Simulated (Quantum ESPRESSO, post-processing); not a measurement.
# HfO2(111): a series in the number of trilayers, part 5 of 11

Wanted: a table for HfO2(111) against the number of trilayers, and what can be fitted to it.

Quantum ESPRESSO 7.5; plane-wave DFT, PBE, GBRV ultrasoft pseudopotentials.

So far. Step 2 (Relaxing cell and ions of the reference):  The last row is no step: it is a fresh SCF in the final cell with a new plane-wave basis, -0 meV from the row before. Step 4 (Relaxation with pw.x, 2 trilayers): The relaxation lowers the energy by 18 meV an atom.

### Step 8. Electrostatic potential, 2 trilayers

The input, m0.f1.pot.in:

```
&inputpp
  prefix = 'm0.f1'
  outdir = './out'
  filplot = 'm0.f1.pot.dat'
  plot_num = 11
/
```

Started as:

```sh
OMP_NUM_THREADS=1 mpirun -n 8 pp.x -in m0.f1.pot.in > m0.f1.pot.out
```

The program printed:

```text
[banner, memory and clock lines left out]
Program POST-PROC v.7.5 starts
[citation notice left out]

[...]
./out/m0.f1.save/

[...]
negative rho (up, down):  2.304E-01 0.000E+00

     Adding external electric field

     Computed dipole along edir(3) :
        Dipole                0.0607 Ry au,          0.1543 Debye
        Dipole field          0.0005 Ry au,

        E field amplitude [Ha a.u.]:  1.9447E-03
        Potential amp.        0.1076 Ry
        Total length         37.0945 bohr

     Calling punch_plot, plot_num =  11

     Adding external electric field

     Computed dipole along edir(3) :
        Dipole                0.0607 Ry au,          0.1543 Debye
        Dipole field          0.0005 Ry au,

        E field amplitude [Ha a.u.]:  1.9447E-03
        Potential amp.        0.1076 Ry
        Total length         37.0945 bohr

     Writing data to file  m0.f1.pot.dat
     Message from routine chdens:
     namelist plot not found or invalid, exiting
```

Run time: 1.3 s. Hardware: 8 MPI ranks of Arm Neoverse N1, shared host; peak memory 0.1 GiB; 9.1 s of CPU time.

Numbers from this step:

```
slope of the potential above                                          : 0.09999 eV/Å
upper vacuum line continued to the top atoms, over the valence top    : 6.802 eV
slope of the potential below                                          : 0.09999 eV/Å
lower vacuum line continued to the bottom atoms, over the valence top : 6.880 eV
```

Electrostatic potential energy of an electron, with the sawtooth; zero at the highest filled level of the SCF mesh. The potential energy, planar mean by z:

| z (Å) | potential energy, planar mean (eV) |
| --- | --- |
| 0.0 | 6.46 |
| 0.5 | 6.13 |
| 1.0 | 6.18 |
| 1.5 | 6.23 |
| 2.0 | 6.28 |
| 2.5 | 6.33 |
| 3.0 | 6.38 |
| 3.5 | 6.43 |
| 4.0 | 6.48 |
| 4.5 | 6.53 |
| 5.0 | 6.58 |
| 5.5 | 6.62 |
| 6.0 | 6.64 |
| 6.5 | 6.55 |
| 7.0 | 5.93 |
| 7.5 | 2.53 |
| 8.0 | -7.13 |
| 8.5 | -5.39 |
| 9.0 | -4.82 |
| 9.5 | -8.33 |
| 10.0 | 0.362 |
| 10.5 | -0.584 |
| 11.0 | -8.54 |
| 11.5 | -4.38 |
| 12.0 | -5.88 |
| 12.5 | -6.45 |
| 13.0 | 3.29 |
| 13.5 | 6.22 |
| 14.0 | 6.81 |
| 14.5 | 6.98 |
| 15.0 | 7.05 |
| 15.5 | 7.11 |
| 16.0 | 7.16 |
| 16.5 | 7.21 |
| 17.0 | 7.26 |
| 17.5 | 7.31 |
| 18.0 | 7.36 |
| 18.5 | 7.41 |
| 19.0 | 7.46 |
| 19.5 | 7.51 |
| 20.0 | 7.25 |

The slope in the vacuum is 0.100 eV/Å for an applied 0.10 V/Å, as it should be.

### Step 9. Response between 0 and 0.1 V/A, ions held, 2 trilayers

The polarisability follows from the two dipoles.

Read from the output:

| Property | Result |
| --- | --- |
| change of slope in the vacuum | 0.10000 eV/Å |
| polarisability a cell | 4.620 Å³ |
| sheet polarisability 4πα/A | 5.187 Å |

The change of the potential energy, second field less first by z:

| z (Å) | change of the potential energy, second field less first (eV) |
| --- | --- |
| 0 | -0.381 |
| 1 | -0.663 |
| 2 | -0.563 |
| 3 | -0.463 |
| 4 | -0.363 |
| 5 | -0.263 |
| 6 | -0.165 |
| 7 | -0.0801 |
| 8 | -0.0368 |
| 9 | -0.0217 |
| 10 | -0.00344 |
| 11 | 0.0147 |
| 12 | 0.0285 |
| 13 | 0.0549 |
| 14 | 0.124 |
| 15 | 0.219 |
| 16 | 0.319 |
| 17 | 0.419 |
| 18 | 0.519 |
| 19 | 0.619 |
| 20 | 0.409 |

### Step 10. Relaxing the ions, 2 trilayers: field 0.1 V/Å

Now the ions may follow the field.

The input, m0.r1.in:

```
&control
  prefix = 'm0.r1'
  outdir = './out'
  pseudo_dir = './pseudo'
  nstep = 90
  forc_conv_thr = 6e-05
  calculation = 'relax'
  tefield = .true.
  dipfield = .true.
  etot_conv_thr = 1e-07
/
&system
  ibrav = 0
  nat = 6
  ntyp = 2
  ecutwfc = 40
  ecutrho = 200
  occupations = 'fixed'
  edir = 3
  emaxpos = 0.97
  eopreg = 0.04
  eamp = 0.00194469
/
&electrons
  conv_thr = 1e-10
  mixing_beta = 0.4
  electron_maxstep = 120
/
&ions
/
ATOMIC_SPECIES
  O   15.9990  o_pbe_v1.2.uspp.F.UPF
  Hf  178.4900  hf_pbe_v1.uspp.F.UPF
CELL_PARAMETERS angstrom
  3.59501195800000 0.00000000000000 0.00000000000000
  -1.79750597900000 3.11337168288421 0.00000000000000
  0.00000000000000 0.00000000000000 20.44743947978511
ATOMIC_POSITIONS crystal
  O   0.666666666700 0.333333333300 0.392165854100
  Hf  0.000000000000 0.000000000000 0.430531178100
  O   0.333333333300 0.666666666700 0.466737761500
  O   0.000000000000 0.000000000000 0.533262238500
  Hf  0.333333333300 0.666666666700 0.569468821900
  O   0.666666666700 0.333333333300 0.607834145900
K_POINTS automatic
  6 6 1 0 0 0
```

Started as:

```sh
OMP_NUM_THREADS=1 mpirun -n 8 pw.x -nk 2 -in m0.r1.in > m0.r1.out
```

The program printed:

```text
[banner, memory and clock lines left out]
Program PWSCF v.7.5 starts
[citation notice left out]

[...]
bravais-lattice index     =            0
     lattice parameter (alat)  =       6.7936  a.u.
     unit-cell volume          =    1544.4251 (a.u.)^3
     number of atoms/cell      =            6
     number of atomic types    =            2
     number of electrons       =        48.00
     number of Kohn-Sham states=           24
     kinetic-energy cutoff     =      40.0000  Ry
     charge density cutoff     =     200.0000  Ry
     scf convergence threshold =      1.0E-10
     mixing beta               =       0.4000
     number of iterations used =            8  plain     mixing
     energy convergence thresh.=      1.0E-07
     force convergence thresh. =      6.0E-05
     Exchange-correlation= SLA  PW   PBE  PBE
                           (   1   4   3   4   0   0   0)
     nstep                     =           90

[...]
PseudoPot. # 1 for O  read from file:
     ./pseudo/o_pbe_v1.2.uspp.F.UPF
     Pseudo is Ultrasoft + core correction, Zval =  6.0
     Generated by new atomic code, or converted to UPF format
     Using radial grid of  737 points,  5 beta functions with:
                l(1) =   0
                l(2) =   0
                l(3) =   1
                l(4) =   1
                l(5) =   2
     Q(r) pseudized with  8 coefficients,  rinner =    0.900   0.900   0.900
                                                       0.900   0.900

     PseudoPot. # 2 for Hf read from file:
     ./pseudo/hf_pbe_v1.uspp.F.UPF
     Pseudo is Ultrasoft + core correction, Zval = 12.0
     Generated by new atomic code, or converted to UPF format
     Using radial grid of  921 points,  8 beta functions with:
                l(1) =   0
                l(2) =   0
                l(3) =   0
                l(4) =   1
                l(5) =   1
                l(6) =   2
                l(7) =   2
                l(8) =   3
     Q(r) pseudized with  6 coefficients,  rinner =    1.200   1.200   1.200
                                                       1.200   1.200   1.200
                                                       1.200

     atomic species   valence    mass     pseudopotential
     O                 6.00    15.99900     O ( 1.00)
     Hf               12.00   178.49000     Hf( 1.00)

     No symmetry found

[...]
number of k points=    20
[...]
Dense  grid:    73829 G-vectors     FFT dimensions: (  32,  32, 180)

     Smooth grid:    52865 G-vectors     FFT dimensions: (  27,  27, 160)

     Check: negative core charge=   -0.000019

     Initial potential from superposition of free atoms

     starting charge      44.0000, renormalised to      48.0000

     negative rho (up, down):  2.350E-01 0.000E+00

     Adding external electric field

     Computed dipole along edir(3) :
        Dipole               -0.0000 Ry au,         -0.0000 Debye
        Dipole field         -0.0000 Ry au,

        E field amplitude [Ha a.u.]:  1.9447E-03
        Potential amp.        0.1443 Ry
        Total length         37.0945 bohr

     Starting wfcs are   42 randomized atomic wfcs

     per-process dynamical memory:    31.9 Mb

     Self-consistent Calculation

     iteration #  1     ecut=    40.00 Ry     beta= 0.40
     Davidson diagonalization with overlap
     ethr =  1.00E-02,  avg # of iterations =  2.0

     negative rho (up, down):  2.269E-01 0.000E+00

     Adding external electric field

     Computed dipole along edir(3) :
        Dipole                0.0653 Ry au,          0.1660 Debye
        Dipole field          0.0005 Ry au,

        E field amplitude [Ha a.u.]:  1.9447E-03
        Potential amp.        0.1049 Ry
        Total length         37.0945 bohr

     total energy              =    -447.84677207 Ry
     estimated scf accuracy    <       2.22348011 Ry

     iteration #  2     ecut=    40.00 Ry     beta= 0.40
[...]
negative rho (up, down):  2.261E-01 0.000E+00

[...]
Dipole                0.0632 Ry au,          0.1607 Debye
[...]
E field amplitude [Ha a.u.]:  1.9447E-03
[...]
total energy              =    -447.90485610 Ry
     estimated scf accuracy    <       0.41043048 Ry

     iteration #  3     ecut=    40.00 Ry     beta= 0.40
[...]
negative rho (up, down):  2.287E-01 0.000E+00

[...]
Dipole                0.0600 Ry au,          0.1524 Debye
[...]
E field amplitude [Ha a.u.]:  1.9447E-03
[...]
total energy              =    -447.95916764 Ry
     estimated scf accuracy    <       0.03986803 Ry

     iteration #  4     ecut=    40.00 Ry     beta= 0.40
[...]
negative rho (up, down):  2.295E-01 0.000E+00

[...]
Dipole                0.0619 Ry au,          0.1572 Debye
[...]
E field amplitude [Ha a.u.]:  1.9447E-03
[...]
total energy              =    -447.97246596 Ry
     estimated scf accuracy    <       0.00477934 Ry

     iteration #  5     ecut=    40.00 Ry     beta= 0.40
[...]
negative rho (up, down):  2.301E-01 0.000E+00

[...]
Dipole                0.0602 Ry au,          0.1530 Debye
[...]
E field amplitude [Ha a.u.]:  1.9447E-03
[...]
total energy              =    -447.97357158 Ry
     estimated scf accuracy    <       0.00090715 Ry

     iteration #  6     ecut=    40.00 Ry     beta= 0.40
[...]
negative rho (up, down):  2.303E-01 0.000E+00

[...]
Dipole                0.0606 Ry au,          0.1540 Debye
[...]
E field amplitude [Ha a.u.]:  1.9447E-03
[...]
total energy              =    -447.97363892 Ry
     estimated scf accuracy    <       0.00020865 Ry

[...]
iteration # 12     ecut=    40.00 Ry     beta= 0.40
[...]
negative rho (up, down):  2.304E-01 0.000E+00

[...]
atom    3 type  1   force =     0.00000000   -0.00000001   -0.00181319
     atom    4 type  1   force =    -0.00000000    0.00000001   -0.00180998
     atom    5 type  2   force =     0.00000002   -0.00000001    0.00357087
     atom    6 type  1   force =    -0.00000002   -0.00000002   -0.00172830

     Total force =     0.006137     Total SCF correction =     0.000020

     BFGS Geometry Optimization
     Energy error            =      3.8E-05 Ry
     Gradient error          =      3.6E-03 Ry/Bohr

     number of scf cycles    =   1
     number of bfgs steps    =   0

     energy             new  =    -447.9737002181 Ry

     new trust radius        =       0.0035708666 bohr
     new conv_thr            =            1.0E-10 Ry

ATOMIC_POSITIONS (crystal)
O                0.6666666699        0.3333333369        0.3921209789
Hf              -0.0000000001        0.0000000020        0.4306221351
O                0.3333333328        0.6666666650        0.4666908364
O                0.0000000002        0.0000000012        0.5332153964
Hf               0.3333333353        0.6666666646        0.5695612355
O                0.6666666620        0.3333333302        0.6077894177

[...]
NEW-OLD atomic charge density approx. for the potential

     Check: negative core charge=   -0.000019

     negative rho (up, down):  2.304E-01 0.000E+00

     Adding external electric field

     Computed dipole along edir(3) :
        Dipole                0.0748 Ry au,          0.1902 Debye
        Dipole field          0.0006 Ry au,

        E field amplitude [Ha a.u.]:  1.9447E-03
        Potential amp.        0.0991 Ry
        Total length         37.0945 bohr

     per-process dynamical memory:    53.8 Mb

[...]
!    total energy              =    -447.97371954 Ry
[...]
Total force =     0.001281     Total SCF correction =     0.000041
[...]
number of bfgs steps    =   1
[...]
energy             new  =    -447.9737195429 Ry
[...]
new trust radius        =       0.0008276515 bohr
[...]
!    total energy              =    -447.97372100 Ry
[...]
Total force =     0.000916     Total SCF correction =     0.000012
[...]
number of bfgs steps    =   2
[...]
energy             new  =    -447.9737210043 Ry
[...]
new trust radius        =       0.0009104166 bohr
[...]
!    total energy              =    -447.97372205 Ry
[...]
Total force =     0.000443     Total SCF correction =     0.000003
[...]
number of bfgs steps    =   3
[...]
energy             new  =    -447.9737220522 Ry
[...]
new trust radius        =       0.0008417591 bohr
[...]
!    total energy              =    -447.97372236 Ry
[...]
Total force =     0.000011     Total SCF correction =     0.000005
[...]
number of bfgs steps    =   4
[...]
energy             new  =    -447.9737223563 Ry
[...]
new trust radius        =       0.0000079538 bohr
[...]
Self-consistent Calculation

     iteration #  1     ecut=    40.00 Ry     beta= 0.40
     Davidson diagonalization with overlap
     ethr =  1.00E-06,  avg # of iterations =  1.0

     Threshold (ethr) on eigenvalues was too large:
     Diagonalizing with lowered threshold

     Davidson diagonalization with overlap
     ethr =  1.00E-13,  avg # of iterations =  4.1

     negative rho (up, down):  2.303E-01 0.000E+00

     Adding external electric field

     Computed dipole along edir(3) :
        Dipole                0.0725 Ry au,          0.1842 Debye
        Dipole field          0.0006 Ry au,

        E field amplitude [Ha a.u.]:  1.9447E-03
        Potential amp.        0.1005 Ry
        Total length         37.0945 bohr

     total energy              =    -447.97372236 Ry
     estimated scf accuracy    <          3.3E-11 Ry

     iteration #  2     ecut=    40.00 Ry     beta= 0.40
[...]
negative rho (up, down):  2.303E-01 0.000E+00

[...]
Dipole                0.0725 Ry au,          0.1842 Debye
[...]
E field amplitude [Ha a.u.]:  1.9447E-03
[...]
total energy              =    -447.97372236 Ry
     estimated scf accuracy    <          9.9E-12 Ry

     iteration #  3     ecut=    40.00 Ry     beta= 0.40
[...]
negative rho (up, down):  2.303E-01 0.000E+00

[...]
Dipole                0.0725 Ry au,          0.1842 Debye
[...]
E field amplitude [Ha a.u.]:  1.9447E-03
[...]
End of self-consistent calculation

          k = 0.0000 0.0000 0.0000 (  6545 PWs)   bands (ev):

   -62.3406 -62.3302 -31.2479 -30.9707 -30.8045 -30.8045 -30.7703 -30.7703
   -19.2684 -18.3216 -16.7290 -16.6427  -5.9932  -5.9932  -5.5947  -5.1408
    -5.1408  -3.5941  -2.5417  -2.5048  -2.2504  -2.2504  -1.7973  -1.7973

          k = 0.0000 0.1925 0.0000 (  6578 PWs)   bands (ev):

   -62.3379 -62.3286 -31.2269 -30.9916 -30.8690 -30.8455 -30.8212 -30.7826
   -19.0232 -18.1194 -16.8270 -16.8138  -5.8278  -5.7983  -5.5327  -4.7811
    -4.7796  -4.2682  -2.8310  -2.6249  -2.4151  -1.9558  -1.8284  -1.8050

[...]
highest occupied level (ev):    -1.4149

!    total energy              =    -447.97372236 Ry
     estimated scf accuracy    <          6.7E-13 Ry

     The total energy is the sum of the following terms:
     one-electron contribution =   -2552.13927156 Ry
     hartree contribution      =    1282.12984027 Ry
     xc contribution           =    -180.77908289 Ry
     ewald contribution        =    1002.81503098 Ry
     electric field correction =      -0.00023916 Ry

     convergence has been achieved in   3 iterations

     negative rho (up, down):  2.303E-01 0.000E+00

     Forces acting on atoms (cartesian axes, Ry/au):

     atom    1 type  1   force =    -0.00000000   -0.00000000   -0.00000581
     atom    2 type  2   force =     0.00000000   -0.00000000   -0.00000071
     atom    3 type  1   force =     0.00000000   -0.00000000    0.00000007
     atom    4 type  1   force =     0.00000000    0.00000000   -0.00000063
     atom    5 type  2   force =    -0.00000000    0.00000000    0.00000137
     atom    6 type  1   force =     0.00000000    0.00000000    0.00000572

     Total force =     0.000008     Total SCF correction =     0.000004
     SCF correction compared to forces is large: reduce conv_thr to get better values
     Energy error            =      1.6E-10 Ry
     Gradient error          =      5.8E-06 Ry/Bohr

     bfgs converged in   6 scf cycles and   5 bfgs steps
     (criteria: energy <  1.0E-07 Ry, force <  6.0E-05 Ry/Bohr)

     End of BFGS Geometry Optimization

     Final energy             =    -447.9737223565 Ry

     File ./out/m0.r1.bfgs deleted, as requested
Begin final coordinates

ATOMIC_POSITIONS (crystal)
O                0.6666666689        0.3333333353        0.3920540271
Hf               0.0000000000        0.0000000007        0.4306395123
O                0.3333333333        0.6666666672        0.4667369298
O               -0.0000000007       -0.0000000005        0.5332625426
Hf               0.3333333347        0.6666666650        0.5695811075
O                0.6666666638        0.3333333323        0.6077258808
End final coordinates

[...]
```

Wall time 2.3 min (8 MPI ranks); peak memory 1.1 GiB.

No atom moved by 0.005 Å in the relaxation.

This step gave:

| Quantity | Value |
| --- | --- |
| free energy | -6094.9930 eV |
| dipole along the normal | 0.03835 e·Å |
| valence top, on the run's zero | -1.415 eV |

### Step 11. Electrostatic potential, 2 trilayers

The input, m0.r1.pot.in:

```
&inputpp
  prefix = 'm0.r1'
  outdir = './out'
  filplot = 'm0.r1.pot.dat'
  plot_num = 11
/
```

Started as:

```sh
OMP_NUM_THREADS=1 mpirun -n 8 pp.x -in m0.r1.pot.in > m0.r1.pot.out
```

The program printed:

```text
[banner, memory and clock lines left out]
Program POST-PROC v.7.5 starts
[citation notice left out]

[...]
./out/m0.r1.save/

[...]
negative rho (up, down):  2.303E-01 0.000E+00

     Adding external electric field

     Computed dipole along edir(3) :
        Dipole                0.0725 Ry au,          0.1842 Debye
        Dipole field          0.0006 Ry au,

        E field amplitude [Ha a.u.]:  1.9447E-03
        Potential amp.        0.1005 Ry
        Total length         37.0945 bohr

     Calling punch_plot, plot_num =  11

     Adding external electric field

     Computed dipole along edir(3) :
        Dipole                0.0725 Ry au,          0.1842 Debye
        Dipole field          0.0006 Ry au,

        E field amplitude [Ha a.u.]:  1.9447E-03
        Potential amp.        0.1005 Ry
        Total length         37.0945 bohr

     Writing data to file  m0.r1.pot.dat
     Message from routine chdens:
     namelist plot not found or invalid, exiting
```

Elapsed: 1.3 s, on 8 MPI ranks; peak memory 0.11 GiB; 9 s of CPU time.

Numbers from this step:

* upper vacuum line continued to the top atoms, over the valence top: 6.753 eV
* lower vacuum line continued to the bottom atoms, over the valence top: 6.932 eV

The potential energy, planar mean oscillates, so the rows of the table below give means over windows of 1 Å about each position, cut where the curve ends. Its maxima inside the range that stand out by 2 % of the span (Å: eV): 5.9: 6.69, 8.7: -3.88, 10.2: 2.08, 11.7: -3.88, 19.8: 7.49. Its minima: 0.2: 6.15, 8.2: -7.99, 9.4: -8.66, 11.0: -8.61, 12.3: -8.06.

Electrostatic potential energy of an electron, with the sawtooth; zero at the highest filled level of the SCF mesh. Potential energy, planar mean against z; means over each step:

| z (Å) | potential energy, planar mean (eV) |
| --- | --- |
| 0 | 6.23 |
| 1 | 6.23 |
| 2 | 6.33 |
| 3 | 6.43 |
| 4 | 6.53 |
| 5 | 6.63 |
| 6 | 6.67 |
| 7 | 5.55 |
| 8 | -4.78 |
| 9 | -5.77 |
| 10 | -1.63 |
| 11 | -6.02 |
| 12 | -5.88 |
| 13 | 1.87 |
| 14 | 6.70 |
| 15 | 7.00 |
| 16 | 7.11 |
| 17 | 7.21 |
| 18 | 7.31 |
| 19 | 7.41 |
| 20 | 7.24 |

The slope in the vacuum is 0.100 eV/Å for an applied 0.10 V/Å, as it should be.

(Continued in part 6 of 11.)

[Logs are printed without paths, hosts, clocks, repeated set-up lines and the standing remarks that a program may print on its own settings, such as how far it seeks lower states.]

[Hosts, paths, dates, database ids (printed as entryN), source tags and the programs' standing remarks are cut or masked in the printed files.]

[Maps of the electrostatic potential energy from the unnamed code leave out the sawtooth potential of an applied field or a dipole correction, so their vacuum need not be flat; planar profiles and work functions include it.]
